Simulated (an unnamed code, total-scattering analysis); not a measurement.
# MgCl2: neutron weights and totals by hand

A simulated model of MgCl2 at 1050 K, fixed volume (mean pressure -0.5 GPa), from ab initio molecular dynamics with the unnamed code (LDA, plane waves, PAW default files, Langevin thermostat, no spin, fixed volume), at a lowered cutoff of 330 eV. The average runs over 1.01 ps of 72 atoms, so shells between rare elements are rough. Mean temperature 1063 K, largest m.s.d. 2.42 Å², energy drift -18 meV an atom (last third less first, no steady trend), Langevin friction 10 ps⁻¹; the first quarter of the run is discarded. Preparation: a classical melt of SiO2 with the elements renamed and the cell rescaled, then 0.2 ps at 1560 K with a cheaper basis and a friction of 10 ps⁻¹ (mean temperature of the first stage 1867 K), too short to forget the start in full. So short a stretch relaxes bonds and nearest shells but still remembers its start. It is a liquid as far as so short a run tells. Atom fractions Mg 0.3333, Cl 0.6667; masses Mg 24.305, Cl 35.450 u; density 1.6700 g/cm³; coherent lengths Mg 5.375, Cl 9.5792 fm. Faber–Ziman partials at a few Q:

| Q (Å⁻¹) | S Cl–Cl | S Mg–Cl | S Mg–Mg |
| --- | --- | --- | --- |
| 2.10 | 2.207 | -0.554 | 2.003 |
| 3.40 | 0.992 | 1.580 | 1.210 |
| 4.80 | 0.915 | 0.711 | 1.006 |

The pair function g(MgCl), r in Å, every 0.06 Å up to its first minimum: 2.01 0.05, 2.07 0.32, 2.13 1.44, 2.19 3.65, 2.25 5.63, 2.31 6.74, 2.37 6.62, 2.43 5.92, 2.49 4.57, 2.55 3.21, 2.61 2.27, 2.67 1.69, 2.73 1.19, 2.79 0.86, 2.85 0.55, 2.91 0.51, 2.97 0.38, 3.03 0.34, 3.09 0.31, 3.15 0.27, 3.21 0.29, 3.27 0.27.

**Tasks.** (a) The number density. (b) The neutron weights. (c) The neutron S(Q) at the listed Q. (d) The Bhatia–Thornton terms S_NN and S_CC there. (e) The number of Cl around Mg.

(a) The mean mass is 0.3333×24.305 + 0.6667×35.450 = 31.735 u, so ρ₀ = 1.6700/(31.735 × 1.66054) = 0.03169 Å⁻³.

(b) ⟨b⟩ = 0.3333×5.375 + 0.6667×9.5792 = 8.178 fm. The weight of a pair is ci cj bi bj (2 − δij)/⟨b⟩²: Cl–Cl 0.610, Mg–Cl 0.342, Mg–Mg 0.048; they sum to 1.000.

(c) S = 1 + Σ w (Sij − 1). At 2.10 Å⁻¹: 1 + 0.736 − 0.532 + 0.048 = 1.252; Cl–Cl pushes up most; Mg–Cl pulls down most. At 3.40 Å⁻¹: 1 − 0.005 + 0.198 + 0.010 = 1.203; Mg–Cl pushes up most. At 4.80 Å⁻¹: 1 − 0.052 − 0.099 + 0.000 = 0.849; Mg–Cl pulls down most.

(d) S_NN = c₁²S₁₁ + c₂²S₂₂ + 2c₁c₂S₁₂ and S_CC = c₁c₂[1 + c₁c₂(S₁₁ + S₂₂ − 2S₁₂)], with 1 = Mg: 2.10 Å⁻¹: S_NN = 0.96, S_CC/(c₁c₂) = 2.18; 3.40 Å⁻¹: S_NN = 1.28, S_CC/(c₁c₂) = 0.79; 4.80 Å⁻¹: S_NN = 0.83, S_CC/(c₁c₂) = 1.11. A random mixture has S_CC/(c₁c₂) = 1; a value well above it means concentration waves of period 2π/Q: alternation near the main peak or below it, clustering toward Q = 0.

(e) n = 4πρ₀ c(Cl) Σ r² g Δr. The sum Σ r² g over the listed points is 281.3 Å², so n = 4π × 0.03169 × 0.6667 × 281.3 × 0.06 = 4.48; counting pairs in the frames up to 3.28 Å gives 4.46; the coarse grid accounts for the difference. By balance, each Cl has n c(Mg)/c(Cl) = 2.24 Mg.

Measured cost of this study's runs, whether or not they are used above (unnamed code, LDA, MgCl2, 72 atoms, k-mesh 1×1×1), all on 4 threads of Arm Neoverse V1, shared host:

| run | cutoff | wall time |
| --- | --- | --- |
| dynamics stopped short of 100 steps | 320 eV | 16 min |
| dynamics stopped short of 547 steps | 330 eV | 1.6 h |
